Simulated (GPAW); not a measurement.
# Work function of 1T-NiSTe monolayer at several levels, part 2 of 2

How far do functional and basis move the work function of 1T-NiSTe monolayer?

GPAW 26.7.0; GPAW, PAW setups; layer in a repeated cell with vacuum, relaxation of atoms and in-plane cell (the session's first sound run).

So far, upper work function (eV): step 3 (the slab's potential, PBE, GPAW) 5.82; step 5 (self-consistent run: xc = "RPBE") 5.74; step 6 (self-consistent run: xc = "vdW-DF2", GPAW, PAW setups, GPAW) 6.24; step 7 (OptPBE vdW: xc = "optPBE-vdW", GPAW, PAW setups, GPAW) 6.07; step 8 (self-consistent run: xc = "revPBE") 5.73.

## (9) Real-space grid: mode = "fd"

A real-space grid is a second complete basis, so it checks the plane-wave result.

The input, run.py:

```python
import json
import numpy as np
from ase import Atoms
from gpaw import GPAW

slab = Atoms(
    ['Te', 'Ni', 'S'],
    positions=[
        [1.78318, 1.02952, 8.00000],
        [-0.00000, -0.00000, 9.45965],
        [-0.00000, 2.05903, 10.54173]],
    cell=[[3.56635, -0.0, 0.0], [-1.78318, 3.08855, 0.0], [0.0, 0.0, 18.5417]],
    pbc=[True, True, False])

slab.calc = GPAW(mode='fd', h=0.18, xc='PBE', kpts={'size': (9, 9, 1), 'gamma': True},
                 occupations={'name': 'fermi-dirac', 'width': 0.05}, nbands='160%',
                 convergence={'density': 1e-05}, maxiter=200,
                 poissonsolver={'dipolelayer': 'xy'},
                 symmetry={'tolerance': 1e-3}, txt='slab.txt')
result = {}
energy = slab.get_potential_energy()
fermi = slab.calc.get_fermi_level()
v = slab.calc.get_electrostatic_potential().mean((0, 1)) - fermi
n = slab.calc.get_pseudo_density().mean((0, 1))
L = slab.cell[2, 2]
z = np.arange(len(v)) * L / len(v)
low, high = slab.positions[:, 2].min(), slab.positions[:, 2].max()
below, above = np.interp([low - 5.8, high + 5.8], z, v)
slopes = [np.interp(x, z, np.gradient(v, z)) for x in (low - 5.8, high + 5.8)]
eps = np.array([[slab.calc.get_eigenvalues(k, s) for k in range(len(slab.calc.get_ibz_k_points()))]
                for s in range(slab.calc.get_number_of_spins())]) - fermi
top, bottom = eps[eps < 0].max(), eps[eps > 0].min()
dipole = slab.get_dipole_moment()[2]
print(f'energy {energy:.4f} eV, Fermi level {fermi:.4f} eV, dipole {dipole:.5f} e A')
print(f'potential 5.8 A off the faces, from the Fermi level: lower {below:.4f} eV, upper {above:.4f} eV')
print(f'slope of the potential there: lower {slopes[0]:.5f}, upper {slopes[1]:.5f} eV/A')
print(f'nearest levels on the mesh: {top:.4f} and {bottom:.4f} eV')
print('magnetic moment', round(slab.get_magnetic_moment(), 3))
result.update(energy=energy, fermi=fermi, dipole=dipole, below=below, above=above, slopes=slopes, edges=[top, bottom],
              z=z.tolist(), v=v.tolist(), n=n.tolist(), positions=slab.positions.tolist(),
              forces=slab.get_forces(apply_constraint=False).tolist(), moments=slab.get_magnetic_moments().tolist())
json.dump(result, open('result.json', 'w'))
```

Launch:

```sh
> OMP_NUM_THREADS=1 OPENBLAS_NUM_THREADS=1 python run.py
```

Elapsed: 78 s, on 1 thread of Arm Neoverse V1, shared host; peak memory 0.36 GiB.

This step gave:

| Property | Result |
| --- | --- |
| dipole along the normal | -0.08890 e·Å |
| levels nearest the Fermi level on the mesh | -0.04523, 0.08112 eV from the Fermi level |
| upper work function | 5.818 eV |
| lower work function | 4.358 eV |

The electrostatic potential energy of an electron (without an applied field's), less the Fermi level, planar mean by z:

| z (Å) | electrostatic potential energy of an electron (without an applied field's), less the Fermi level, planar mean (eV) |
| --- | --- |
| 0.0 | 5.09 |
| 0.5 | 4.36 |
| 1.0 | 4.36 |
| 1.5 | 4.36 |
| 2.0 | 4.36 |
| 2.5 | 4.36 |
| 3.0 | 4.36 |
| 3.5 | 4.36 |
| 4.0 | 4.36 |
| 4.5 | 4.35 |
| 5.0 | 4.34 |
| 5.5 | 4.28 |
| 6.0 | 4.07 |
| 6.5 | 3.28 |
| 7.0 | 0.259 |
| 7.5 | -9.49 |
| 8.0 | -20.9 |
| 8.5 | -10.8 |
| 9.0 | -6.00 |
| 9.5 | -8.92 |
| 10.0 | -7.25 |
| 10.5 | -14.5 |
| 11.0 | -3.41 |
| 11.5 | 3.71 |
| 12.0 | 5.36 |
| 12.5 | 5.72 |
| 13.0 | 5.79 |
| 13.5 | 5.81 |
| 14.0 | 5.82 |
| 14.5 | 5.82 |
| 15.0 | 5.82 |
| 15.5 | 5.82 |
| 16.0 | 5.82 |
| 16.5 | 5.82 |
| 17.0 | 5.82 |
| 17.5 | 5.82 |
| 18.0 | 5.82 |

The upper face's work function is 5.818 eV, against 5.818 eV in the first plane-wave PBE run at this geometry.

## (10) Atomic orbitals: mode = "lcao"

Atom-centred orbitals end a few angstrom from the surface, which tests how much the density's tail matters.

run.py: that of step 9 with these lines changed.

```diff
@@ -14,4 +14,4 @@
 
-slab.calc = GPAW(mode='fd', h=0.18, xc='PBE', kpts={'size': (9, 9, 1), 'gamma': True},
-                 occupations={'name': 'fermi-dirac', 'width': 0.05}, nbands='160%',
+slab.calc = GPAW(mode='lcao', basis='dzp', h=0.18, xc='PBE', kpts={'size': (9, 9, 1), 'gamma': True},
+                 occupations={'name': 'fermi-dirac', 'width': 0.05}, nbands='120%',
                  convergence={'density': 1e-05}, maxiter=200,
```

Elapsed: 36 s, on 1 thread; peak memory 0.24 GiB.

Numbers from this step:

```yaml
dipole_along_the_normal: -0.1081 e·Å
levels_nearest_the_fermi_level_on_the_mesh: -0.06719, 0.09376 eV from the Fermi level
upper_work_function: 5.881 eV
lower_work_function: 4.107 eV
```

The upper face's work function is 5.881 eV, against 5.818 eV in the first plane-wave PBE run at this geometry.

## (11) Cost and result by level

Times are for 1 thread of Arm Neoverse V1, shared host. The runs compared:

| no. | run | upper work function (eV) | lower work function (eV) | time | memory (GiB) |
| --- | --- | --- | --- | --- | --- |
| 1 | pw | 5.818 | 4.355 | 34 s | 0.19 |
| 2 | LDA | 6.026 | 4.622 | 33 s | 0.18 |
| 3 | RPBE | 5.737 | 4.248 | 33 s | 0.19 |
| 4 | vdW DF2 | 6.237 | 4.688 | 44 s | 0.34 |
| 5 | optPBE vdW | 6.067 | 4.572 | 51 s | 0.34 |
| 6 | revPBE | 5.729 | 4.251 | 34 s | 0.2 |
| 7 | fd | 5.818 | 4.358 | 78 s | 0.36 |
| 8 | lcao | 5.881 | 4.107 | 36 s | 0.24 |

## (12) Side by side

Results and costs are gathered.

This step: comparison of work functions, dipole and cost (GPAW 26.7.0).

Ladder, by row:

| step | code | work function, upper (eV) | work function, lower (eV) | dipole (e Å) | wall time (s) | peak memory (GiB) | threads |
| --- | --- | --- | --- | --- | --- | --- | --- |
| pw | GPAW | 5.818 | 4.355 | -0.08929 | 34 | 0.19 | 1 |
| LDA | GPAW | 6.026 | 4.622 | -0.08573 | 32.6 | 0.18 | 1 |
| RPBE | GPAW | 5.737 | 4.248 | -0.09091 | 32.95 | 0.19 | 1 |
| vdW-DF2 | GPAW | 6.237 | 4.688 | -0.09456 | 44.04 | 0.34 | 1 |
| optPBE-vdW | GPAW | 6.067 | 4.572 | -0.09123 | 50.88 | 0.34 | 1 |
| revPBE | GPAW | 5.729 | 4.251 | -0.09027 | 33.65 | 0.2 | 1 |
| fd | GPAW | 5.818 | 4.358 | -0.0889 | 77.97 | 0.36 | 1 |
| lcao | GPAW | 5.881 | 4.107 | -0.1081 | 36.05 | 0.24 | 1 |

## (13) Outcome

| Quantity | Value |
| --- | --- |
| work function, upper and lower face | 5.818 and 4.355 eV |
| dipole along the normal | -0.0893 e Å |

In words: With plane waves and PBE the work function is 5.82 eV on the upper face and 4.36 eV on the lower. The two faces differ by 1.5 eV, the step that the slab's dipole makes (e p/(ε0 A) gives 1.5 eV), so the dipole layer is needed. Over the sound runs of the table the upper face's work function spans 5.729 (revPBE) to 6.237 eV (vdW-DF2). The relaxation of atoms and cell ran in a fully periodic cell without the dipole layer, so the atoms of this polar layer felt a small spurious field. The runs had no spin polarisation, so a magnetic state, which thin layers of d-metal atoms can have, wasn't tested. The layer's cell and atoms come from the relaxation; spin-orbit coupling and temperature are left out.

[Logs are printed without paths, hosts, clocks, repeated set-up lines and the standing remarks that a program may print on its own settings, such as how far it seeks lower states.]

[Hosts, paths, dates, database ids (printed as entryN), source tags and the programs' standing remarks are cut or masked in the printed files.]
